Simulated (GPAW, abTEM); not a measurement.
# MgCl2 monolayer, Cl vacancy: the scripts behind a bonding study

Short scripts, each with its output. The sheet lies in the middle of a cell with vacuum above and below.

**1. Build the all-electron density and subtract free atoms**

```text
cell
1.0
    11.010000000    0.000000000    0.000000000
     0.000000000   12.713252928    0.000000000
     0.000000000    0.000000000   11.950000000
Mg Cl
12 23
Direct
0.999591527 0.000927330 0.499363394
0.166956739 0.250793227 0.499730368
0.000040171 0.500301066 0.499936837
0.166916382 0.750134455 0.500739252
0.333776270 0.999536577 0.500780225
0.500025945 0.250411847 0.501512921
0.337690220 0.502494114 0.498706872
0.500065787 0.745734184 0.499284597
0.665800619 0.999629452 0.500883352
0.832381537 0.250832179 0.500032518
0.662249360 0.502467790 0.498583427
0.833267534 0.750195406 0.499852900
0.166800876 0.083845136 0.614654110
0.999569652 0.167200978 0.385025751
0.999814678 0.333837185 0.614696742
0.168165029 0.417646922 0.386241744
0.169432533 0.583855556 0.615291127
0.000238585 0.666516106 0.385971138
0.000235061 0.833649550 0.614743641
0.167151327 0.917051707 0.385815731
0.499625517 0.083564447 0.616154192
0.333656423 0.166771341 0.386269682
0.335114056 0.336222592 0.615416644
0.500166584 0.415376859 0.383169265
0.331969686 0.668070075 0.382409026
0.334674835 0.830881365 0.615844750
0.499825867 0.915858045 0.386567067
0.832950725 0.083615206 0.614936903
0.666092829 0.166757872 0.386250452
0.664455746 0.336119619 0.615722382
0.832014530 0.417721491 0.386179093
0.829771850 0.583882151 0.615347169
0.667761719 0.667525211 0.382297432
0.665180363 0.830917663 0.615049531
0.832408927 0.916563912 0.385713813
```

```python
import numpy as np
from ase.io import read
from ase.units import Bohr
from gpaw import GPAW, PW, FermiDirac
from gpaw.calculator import GPAW as OldGPAW
from gpaw.mpi import serial_comm, world
from scipy.special import erfc
from scipy.spatial import cKDTree

atoms = read("cell.vasp")
atoms.set_initial_magnetic_moments([0.1, 0.1, 0.1, 0.1, 0.1, 0.1, 0.1, 0.1, 0.1, 0.1, 0.1, 0.1, 0.1, 0.1, 0.1, 0.1, 0.1, 0.1, 0.1, 0.1, 0.1, 0.1, 0.1, 0.1, 0.1, 0.1, 0.1, 0.1, 0.1, 0.1, 0.1, 0.1, 0.1, 0.1, 0.1])
atoms.calc = GPAW(mode=PW(500), xc="PBE", kpts={"size": (1, 1, 1), "gamma": True},
                 occupations=FermiDirac(0.05), maxiter=160, symmetry={"tolerance": 1e-5}, txt="scf.txt")
atoms.get_potential_energy()
rho = atoms.calc.get_all_electron_density(gridrefinement=2)
moments = atoms.get_magnetic_moments() if atoms.calc.get_number_of_spins() == 2 else np.zeros(len(atoms))
total = atoms.get_magnetic_moment() if moments.any() else 0.0
if world.rank == 0:
    free = OldGPAW(mode=PW(500), xc="PBE", txt=None, communicator=serial_comm)
    neutral = atoms.copy()
    neutral.set_initial_magnetic_moments(None)
    free.initialize(neutral)
    free.set_positions(neutral)
    drho = rho - free.get_all_electron_density(gridrefinement=2)
    # GPAW starts from confined atoms: exchange their smooth part for that of the datasets' free atoms
    h = np.stack(np.meshgrid(*[np.fft.fftfreq(n, 1 / n) for n in drho.shape], indexing="ij"), -1)
    gabs = np.linalg.norm(h @ atoms.cell.reciprocal(), axis=-1)
    tails = np.fft.fftn(free.get_pseudo_density(gridrefinement=2))
    g, form, v0 = np.linspace(0, gabs.max(), 1500), {}, 0
    for e in set(atoms.symbols):
        idx = atoms.symbols.search(e)
        d = free.setups[idx[0]].data
        r, w = d.rgd.r_g * Bohr, d.rgd.r_g**2 * d.rgd.dr_g
        j0 = np.sinc(2 * g[:, None] * r)
        smooth = sum(f * p**2 for f, p in zip(d.f_j, d.phit_jg)) + np.sqrt(4 * np.pi) * d.nct_g
        full = sum(f * p**2 for f, p in zip(d.f_j, d.phi_jg)) + np.sqrt(4 * np.pi) * d.nc_g
        phase = sum(np.exp(-2j * np.pi * h @ s) for s in atoms.get_scaled_positions()[idx])
        tails -= np.interp(gabs, g, j0 @ (smooth * w)) * phase * drho.size / atoms.get_volume()
        form[e] = j0 @ (full * w)
        v0 += 2 * np.pi / 3 * 14.3996 * (full * w * r**2).sum() * len(idx)  # V A^3
    tails *= 0.5 * erfc((gabs - 1.8) / 0.25)  # the tails differ at long wavelengths alone
    drho += np.fft.ifftn(tails).real  # crystal minus superposed spherical free atoms
    np.save("drho.npy", drho)
    dv = atoms.get_volume() / drho.size
    print("grid", drho.shape, " electrons %.3f" % (rho.sum() * dv), " moved by bonding %.3f e" % (abs(drho).sum() * dv / 2))
    pts = np.indices(drho.shape).reshape(3, -1).T / drho.shape @ atoms.cell
    shifts = (np.indices((3, 3, 3)).reshape(3, -1).T - 1) @ atoms.cell
    images = (atoms.positions[None] + shifts[:, None]).reshape(-1, 3)
    dist, idx = cKDTree(images).query(pts, k=4)
    out = drho.ravel()[dist[:, 0] > 0.5]
    print("deformation density beyond 0.5 A of the nuclei: max %.3f, min %.3f e/A^3" % (out.max(), out.min()))
    tie = dist < dist[:, :1] + 1e-4
    q = -np.bincount((idx % len(atoms))[tie], (drho.ravel()[:, None] / tie.sum(1, keepdims=True) * tie)[tie], len(atoms)) * dv
    print("atom        x       y       z   Voronoi charge  moment")
    for a, s, c, m in zip(atoms, atoms.get_scaled_positions(), q, moments):
        print("%-2s%-3d %7.4f %7.4f %7.4f %10.3f %10.2f" % (a.symbol, a.index + 1, *s, c, m))
    np.savez("free.npz", g=g, **form)
    print("mean inner potential of superposed free atoms %.3f V" % (v0 / atoms.get_volume()))
    print("total magnetic moment %.3f muB" % total)
```

```console
$ OMP_NUM_THREADS=1 mpirun -n 4 gpaw python run.py > gpaw.log
```

```text
grid (120, 140, 126)  electrons 535.000  moved by bonding 6.329 e
deformation density beyond 0.5 A of the nuclei: max 0.107, min -0.060 e/A^3
atom        x       y       z   Voronoi charge  moment
Mg1    0.9996  0.0009  0.4994      0.359       0.00
Mg2    0.1670  0.2508  0.4997      0.361       0.00
Mg3    0.0000  0.5003  0.4999      0.361       0.00
Mg4    0.1669  0.7501  0.5007      0.357       0.00
Mg5    0.3338  0.9995  0.5008      0.360       0.00
Mg6    0.5000  0.2504  0.5015      0.357      -0.00
Mg7    0.3377  0.5025  0.4987      0.309       0.03
Mg8    0.5001  0.7457  0.4993      0.311       0.03
Mg9    0.6658  0.9996  0.5009      0.360       0.00
Mg10   0.8324  0.2508  0.5000      0.361       0.00
Mg11   0.6622  0.5025  0.4986      0.309       0.03
Mg12   0.8333  0.7502  0.4999      0.358       0.00
Cl13   0.1668  0.0838  0.6147     -0.181       0.00
Cl14   0.9996  0.1672  0.3850     -0.179       0.00
Cl15   0.9998  0.3338  0.6147     -0.178       0.00
Cl16   0.1682  0.4176  0.3862     -0.182       0.00
Cl17   0.1694  0.5839  0.6153     -0.183       0.00
Cl18   0.0002  0.6665  0.3860     -0.179       0.00
Cl19   0.0002  0.8336  0.6147     -0.180       0.00
Cl20   0.1672  0.9171  0.3858     -0.179       0.00
Cl21   0.4996  0.0836  0.6162     -0.179       0.00
Cl22   0.3337  0.1668  0.3863     -0.181       0.00
Cl23   0.3351  0.3362  0.6154     -0.186       0.00
Cl24   0.5002  0.4154  0.3832     -0.178       0.02
Cl25   0.3320  0.6681  0.3824     -0.180       0.02
Cl26   0.3347  0.8309  0.6158     -0.185       0.00
Cl27   0.4998  0.9159  0.3866     -0.183       0.00
Cl28   0.8330  0.0836  0.6149     -0.180       0.00
Cl29   0.6661  0.1668  0.3863     -0.178       0.00
Cl30   0.6645  0.3361  0.6157     -0.184       0.00
Cl31   0.8320  0.4177  0.3862     -0.181       0.00
Cl32   0.8298  0.5839  0.6153     -0.186       0.00
Cl33   0.6678  0.6675  0.3823     -0.178       0.02
Cl34   0.6652  0.8309  0.6150     -0.184       0.00
Cl35   0.8324  0.9166  0.3857     -0.179       0.00
mean inner potential of superposed free atoms 4.929 V
total magnetic moment 1.000 muB
```

Time: 2.7 min on 4 cores of Arm Neoverse V1 (shared host), peak memory 2.5 GiB.

**2. Image through focus**

```python
import abtem
import numpy as np
from ase.build import make_supercell
from ase.io import read

abtem.config.set({"dask.lazy": False, "fft": "fftw", "diagnostics.progress_bar": False})
M = [[1, 0, 0], [0, 1, 0], [0, 0, 1]]  # rows: x, y and beam direction in the primitive cell's axes
unit = make_supercell(read("cell.vasp"), M)
unit.set_cell(list(unit.cell.lengths()) + [90, 90, 90], scale_atoms=True)
unit.positions[:, 2] += 0.7997  # keeps atomic planes off the slice boundaries
unit.wrap()
slab = unit * (1, 1, 1)
print(slab.get_chemical_formula(), "| box %.2f x %.2f x %.2f A" % tuple(slab.cell.lengths()))

# change of the potential by bonding, from the DFT deformation density (Poisson's equation term by term)
drho = np.load("drho.npy")
prim = read("cell.vasp")
h = np.stack(np.meshgrid(*[np.fft.fftfreq(n, 1 / n) for n in drho.shape], indexing="ij"), -1).reshape(-1, 3).astype(int)
g2 = ((h @ prim.cell.reciprocal()) ** 2).sum(1)
keep = (g2 > 0) & (g2 < 2.5**2)
shape = (138, 159, 72)
vg = np.zeros(shape, complex)
hm = h[keep] @ np.array(M).T
move = np.exp(-2j * np.pi * hm[:, 2] * (0.7997 / unit.cell[2, 2] - 0.5 / shape[2]))  # the same shift, sampled at mid-points
vg[tuple(hm.T % np.array(shape)[:, None])] = -14.3996 / np.pi * (np.fft.fftn(drho).ravel() / drho.size)[keep] / g2[keep] * move
dV = np.fft.ifftn(vg).real * vg.size
dV -= dV[:, :, 0].mean()  # zero in the vacuum
dV = dV.reshape(138, 159, 12, 6).mean(3) * unit.cell[2, 2] / 12  # V A, projected in each slice
dV = np.tile(dV.transpose(2, 0, 1), (1, 1, 1))


def build(atoms):
    p = abtem.Potential(atoms, gpts=(138, 159), slice_thickness=[slab.cell[2, 2] / 12] * 12,
                        parametrization="lobato", projection="finite", exit_planes=6).build()
    p.array[:] += BONDING * dV
    return p


def potentials():
    yield build(slab)  # atoms at rest


for label, BONDING in (("IAM", 0.0), ("DFT", 1.0)):
    print("=====", label)
    potential = build(slab)
    print("grid", potential.gpts, "slices", potential.num_slices)
    thickness = potential.exit_thicknesses
    columns = [  # name, x, y (A)
        ("vacancy", 5.505, 7.310),
        ("Mg_1st", 7.291, 6.388),
        ("Cl_2nd", 7.316, 4.273),
        ("Mg_3rd", 5.505, 3.184),
        ("Cl_4th", 7.334, 2.120),
        ("Mg_far", 11.006, 0.012),
        ("Cl_far", 11.005, 2.126),
        ("void", 8.533, 6.357),
    ]
    waves = [abtem.PlaneWave(energy=60000).multislice(p) for p in potentials()]
    stack = []
    for defocus in [-200, -130, 40.0, 130, 200]:
        ctf = abtem.CTF(energy=60000, Cs=100000, defocus=defocus, focal_spread=20, semiangle_cutoff=35)
        ims = [w.apply_ctf(ctf).intensity() for w in waves]
        im = sum(ims[1:], ims[0]) / len(ims)
        a = im.array.reshape(len(thickness), 1, -1, 1, im.array.shape[-1] // 1).mean(axis=(1, 3))
        a = a / im.array[0].mean()
        stack.append(a)
        print("defocus %.0f A: intensity at the columns, vacuum = 1" % defocus)
        print("  t (A)     min     max" + "".join("%10s" % c[0][:9] for c in columns))
        for t, b in list(zip(thickness, a))[1:]:
            at = [b[round(x / im.sampling[0]) % b.shape[0], round(y / im.sampling[1]) % b.shape[1]] for _, x, y in columns]
            print("%7.1f %7.3f %7.3f" % (t, b.min(), b.max()) + "".join("%10.3f" % v for v in at))
    print("Scherzer defocus %.0f A, point resolution %.2f A" % (ctf.scherzer_defocus, ctf.point_resolution))
    np.save(label + "_hrtem.npy", np.array(stack))
```

```console
$ python run.py
```

```text
Cl23Mg12 | box 11.01 x 12.71 x 11.95 A
===== IAM
grid (138, 159) slices 12
defocus -200 A: intensity at the columns, vacuum = 1
  t (A)     min     max   vacancy    Mg_1st    Cl_2nd    Mg_3rd    Cl_4th    Mg_far    Cl_far      void
    6.0   0.884   1.080     0.890     0.890     0.886     0.886     0.981     0.886     0.986     1.045
   12.0   0.723   1.168     0.742     0.745     0.788     0.723     0.775     0.769     0.786     1.163
defocus -130 A: intensity at the columns, vacuum = 1
  t (A)     min     max   vacancy    Mg_1st    Cl_2nd    Mg_3rd    Cl_4th    Mg_far    Cl_far      void
    6.0   0.857   1.185     1.029     1.038     1.036     1.044     1.182     1.042     1.185     0.943
   12.0   0.828   1.307     1.178     1.248     1.255     1.224     1.247     1.220     1.255     0.881
defocus 40 A: intensity at the columns, vacuum = 1
  t (A)     min     max   vacancy    Mg_1st    Cl_2nd    Mg_3rd    Cl_4th    Mg_far    Cl_far      void
    6.0   0.924   1.058     0.999     0.998     1.003     0.999     0.925     0.996     0.924     1.016
   12.0   0.959   1.047     1.028     0.989     0.977     1.001     0.999     0.994     0.999     1.002
defocus 130 A: intensity at the columns, vacuum = 1
  t (A)     min     max   vacancy    Mg_1st    Cl_2nd    Mg_3rd    Cl_4th    Mg_far    Cl_far      void
    6.0   0.886   1.152     1.143     1.139     1.152     1.141     0.983     1.138     0.983     0.961
   12.0   0.856   1.259     1.232     1.198     1.215     1.259     1.211     1.252     1.212     0.897
defocus 200 A: intensity at the columns, vacuum = 1
  t (A)     min     max   vacancy    Mg_1st    Cl_2nd    Mg_3rd    Cl_4th    Mg_far    Cl_far      void
    6.0   0.879   1.047     0.939     0.930     0.931     0.925     0.884     0.930     0.879     1.044
   12.0   0.749   1.157     0.859     0.815     0.807     0.816     0.773     0.814     0.768     1.074
Scherzer defocus 85 A, point resolution 1.18 A
===== DFT
grid (138, 159) slices 12
defocus -200 A: intensity at the columns, vacuum = 1
  t (A)     min     max   vacancy    Mg_1st    Cl_2nd    Mg_3rd    Cl_4th    Mg_far    Cl_far      void
    6.0   0.883   1.080     0.889     0.889     0.885     0.885     0.980     0.885     0.985     1.045
   12.0   0.720   1.167     0.746     0.744     0.787     0.720     0.775     0.767     0.786     1.162
defocus -130 A: intensity at the columns, vacuum = 1
  t (A)     min     max   vacancy    Mg_1st    Cl_2nd    Mg_3rd    Cl_4th    Mg_far    Cl_far      void
    6.0   0.858   1.180     1.031     1.041     1.039     1.048     1.177     1.045     1.180     0.942
   12.0   0.830   1.302     1.179     1.259     1.250     1.236     1.243     1.232     1.250     0.880
defocus 40 A: intensity at the columns, vacuum = 1
  t (A)     min     max   vacancy    Mg_1st    Cl_2nd    Mg_3rd    Cl_4th    Mg_far    Cl_far      void
    6.0   0.926   1.057     0.998     0.996     1.001     0.998     0.927     0.995     0.927     1.016
   12.0   0.960   1.047     1.028     0.985     0.979     0.998     1.001     0.990     1.000     1.002
defocus 130 A: intensity at the columns, vacuum = 1
  t (A)     min     max   vacancy    Mg_1st    Cl_2nd    Mg_3rd    Cl_4th    Mg_far    Cl_far      void
    6.0   0.888   1.150     1.141     1.136     1.150     1.138     0.989     1.135     0.990     0.961
   12.0   0.857   1.246     1.233     1.185     1.222     1.246     1.219     1.240     1.219     0.897
defocus 200 A: intensity at the columns, vacuum = 1
  t (A)     min     max   vacancy    Mg_1st    Cl_2nd    Mg_3rd    Cl_4th    Mg_far    Cl_far      void
    6.0   0.879   1.048     0.938     0.929     0.930     0.924     0.884     0.929     0.879     1.044
   12.0   0.750   1.154     0.856     0.811     0.809     0.810     0.774     0.809     0.770     1.076
Scherzer defocus 85 A, point resolution 1.18 A
```

Time: 6.9 s on 1 core of Arm Neoverse V1 (shared host), peak memory 0.44 GiB.

**3. Scan a probe**

```python
import abtem
import numpy as np
from ase.build import make_supercell
from ase.io import read

abtem.config.set({"dask.lazy": False, "fft": "fftw", "diagnostics.progress_bar": False})
M = [[1, 0, 0], [0, 1, 0], [0, 0, 1]]  # rows: x, y and beam direction in the primitive cell's axes
unit = make_supercell(read("cell.vasp"), M)
unit.set_cell(list(unit.cell.lengths()) + [90, 90, 90], scale_atoms=True)
unit.positions[:, 2] += 0.7997  # keeps atomic planes off the slice boundaries
unit.wrap()
slab = unit * (2, 1, 1)
print(slab.get_chemical_formula(), "| box %.2f x %.2f x %.2f A" % tuple(slab.cell.lengths()))

# change of the potential by bonding, from the DFT deformation density (Poisson's equation term by term)
drho = np.load("drho.npy")
prim = read("cell.vasp")
h = np.stack(np.meshgrid(*[np.fft.fftfreq(n, 1 / n) for n in drho.shape], indexing="ij"), -1).reshape(-1, 3).astype(int)
g2 = ((h @ prim.cell.reciprocal()) ** 2).sum(1)
keep = (g2 > 0) & (g2 < 2.5**2)
shape = (79, 91, 72)
vg = np.zeros(shape, complex)
hm = h[keep] @ np.array(M).T
move = np.exp(-2j * np.pi * hm[:, 2] * (0.7997 / unit.cell[2, 2] - 0.5 / shape[2]))  # the same shift, sampled at mid-points
vg[tuple(hm.T % np.array(shape)[:, None])] = -14.3996 / np.pi * (np.fft.fftn(drho).ravel() / drho.size)[keep] / g2[keep] * move
dV = np.fft.ifftn(vg).real * vg.size
dV -= dV[:, :, 0].mean()  # zero in the vacuum
dV = dV.reshape(79, 91, 12, 6).mean(3) * unit.cell[2, 2] / 12  # V A, projected in each slice
dV = np.tile(dV.transpose(2, 0, 1), (1, 2, 1))


def build(atoms):
    p = abtem.Potential(atoms, gpts=(158, 91), slice_thickness=[slab.cell[2, 2] / 12] * 12,
                        parametrization="lobato", projection="finite", exit_planes=6).build()
    p.array[:] += BONDING * dV
    return p


def potentials():
    yield build(slab)  # atoms at rest


for label, BONDING in (("IAM", 0.0), ("DFT", 1.0)):
    print("=====", label)
    potential = build(slab)
    print("grid", potential.gpts, "slices", potential.num_slices)
    thickness = potential.exit_thicknesses
    probe = abtem.Probe(energy=60000, semiangle_cutoff=30, defocus=6)
    probe.grid.match(potential)
    print("wavelength %.5f A, largest angle on the grid %.0f mrad" % (probe.wavelength, min(probe.cutoff_angles)))
    detectors = {"ABF": (15, 30), "BF": (0, 15), "LAADF": (36, 96)}  # mrad
    columns = [  # name, x, y (A)
        ("vacancy", 5.505, 7.310),
        ("Mg_1st", 7.291, 6.388),
        ("Cl_2nd", 7.316, 4.273),
        ("Mg_3rd", 5.505, 3.184),
        ("Cl_4th", 7.334, 2.120),
        ("Mg_far", 11.006, 0.012),
        ("Cl_far", 11.005, 2.126),
        ("void", 8.533, 6.357),
    ]
    scan = abtem.GridScan(start=(0.0000, 0.0000), end=(11.0100, 12.7133), gpts=(29, 33), endpoint=False)
    dets = [abtem.AnnularDetector(*v) for v in detectors.values()] + [abtem.PixelatedDetector(max_angle=45)]
    runs = [probe.scan(p, scan=scan, detectors=dets, max_batch=32) for p in potentials()]
    out = [sum(x[1:], x[0]) / len(x) for x in zip(*runs)]
    images = dict(zip(detectors, out))
    images["iCOM"] = out[-1].center_of_mass().integrate_gradient()
    np.save(label + "_pacbed.npy", out[-1].array.mean(axis=(1, 2)))
    print("PACBED pixel %.3f x %.3f mrad" % out[-1].angular_sampling)
    for name, im in images.items():
        im = im.interpolate(sampling=0.1, boundary="periodic").gaussian_filter(0.35)
        np.save(label + "_" + name + ".npy", im.array)
        print(name, "signal at the columns" + (", fraction of the beam" if name in detectors else ""))
        print("  t (A)     mean" + "".join("%10s" % c[0][:9] for c in columns))
        for t, a in list(zip(thickness, im.array))[1:]:
            at = [a[round((x - 0.0000) / im.sampling[0]) % a.shape[0], round((y - 0.0000) / im.sampling[1]) % a.shape[1]] for _, x, y in columns]
            print("%7.1f %8.5f" % (t, a.mean()) + "".join("%10.5f" % v for v in at))
```

```console
$ python run.py
```

```text
Cl46Mg24 | box 22.02 x 12.71 x 11.95 A
===== IAM
grid (158, 91) slices 12
wavelength 0.04866 A, largest angle on the grid 115 mrad
PACBED pixel 2.210 x 3.828 mrad
ABF signal at the columns, fraction of the beam
  t (A)     mean   vacancy    Mg_1st    Cl_2nd    Mg_3rd    Cl_4th    Mg_far    Cl_far      void
    6.0  0.74756   0.74842   0.74846   0.74840   0.74844   0.74169   0.74847   0.74222   0.74803
   12.0  0.74569   0.74797   0.74442   0.73928   0.74422   0.74169   0.74475   0.74225   0.74700
BF signal at the columns, fraction of the beam
  t (A)     mean   vacancy    Mg_1st    Cl_2nd    Mg_3rd    Cl_4th    Mg_far    Cl_far      void
    6.0  0.24354   0.24422   0.24419   0.24424   0.24420   0.23965   0.24418   0.23988   0.24401
   12.0  0.24292   0.24432   0.24256   0.24244   0.24248   0.23942   0.24269   0.23967   0.24371
LAADF signal at the columns, fraction of the beam
  t (A)     mean   vacancy    Mg_1st    Cl_2nd    Mg_3rd    Cl_4th    Mg_far    Cl_far      void
    6.0  0.00136   0.00025   0.00025   0.00025   0.00026   0.00836   0.00025   0.00784   0.00069
   12.0  0.00333   0.00043   0.00469   0.00880   0.00492   0.00892   0.00439   0.00836   0.00173
iCOM signal at the columns
  t (A)     mean   vacancy    Mg_1st    Cl_2nd    Mg_3rd    Cl_4th    Mg_far    Cl_far      void
    6.0  0.00830   0.00556   0.00610   0.00554   0.00605   0.01979   0.00608   0.01970   0.00731
   12.0  0.00830   0.00038   0.01126   0.01596   0.01152   0.01598   0.01134   0.01584   0.00580
===== DFT
grid (158, 91) slices 12
wavelength 0.04866 A, largest angle on the grid 115 mrad
PACBED pixel 2.210 x 3.828 mrad
ABF signal at the columns, fraction of the beam
  t (A)     mean   vacancy    Mg_1st    Cl_2nd    Mg_3rd    Cl_4th    Mg_far    Cl_far      void
    6.0  0.74758   0.74844   0.74849   0.74842   0.74847   0.74174   0.74850   0.74227   0.74805
   12.0  0.74569   0.74799   0.74432   0.73938   0.74412   0.74171   0.74465   0.74227   0.74700
BF signal at the columns, fraction of the beam
  t (A)     mean   vacancy    Mg_1st    Cl_2nd    Mg_3rd    Cl_4th    Mg_far    Cl_far      void
    6.0  0.24354   0.24421   0.24417   0.24422   0.24418   0.23967   0.24416   0.23990   0.24401
   12.0  0.24292   0.24429   0.24254   0.24240   0.24246   0.23946   0.24267   0.23971   0.24370
LAADF signal at the columns, fraction of the beam
  t (A)     mean   vacancy    Mg_1st    Cl_2nd    Mg_3rd    Cl_4th    Mg_far    Cl_far      void
    6.0  0.00135   0.00024   0.00025   0.00025   0.00025   0.00833   0.00024   0.00781   0.00068
   12.0  0.00333   0.00043   0.00476   0.00878   0.00499   0.00889   0.00446   0.00833   0.00173
iCOM signal at the columns
  t (A)     mean   vacancy    Mg_1st    Cl_2nd    Mg_3rd    Cl_4th    Mg_far    Cl_far      void
    6.0  0.00807   0.00544   0.00606   0.00542   0.00599   0.01934   0.00604   0.01924   0.00708
   12.0  0.00807   0.00040   0.01169   0.01545   0.01185   0.01547   0.01169   0.01532   0.00553
```

Time: 35 s.

[Outputs are excerpts: Python notices, other lines and further rows are left out; steps that failed or that the build refused (PBEsol, TPSS) are not shown.]

[Logs are printed without paths, hosts, clocks, repeated set-up lines and the standing remarks that a program may print on its own settings, such as how far it seeks lower states.]
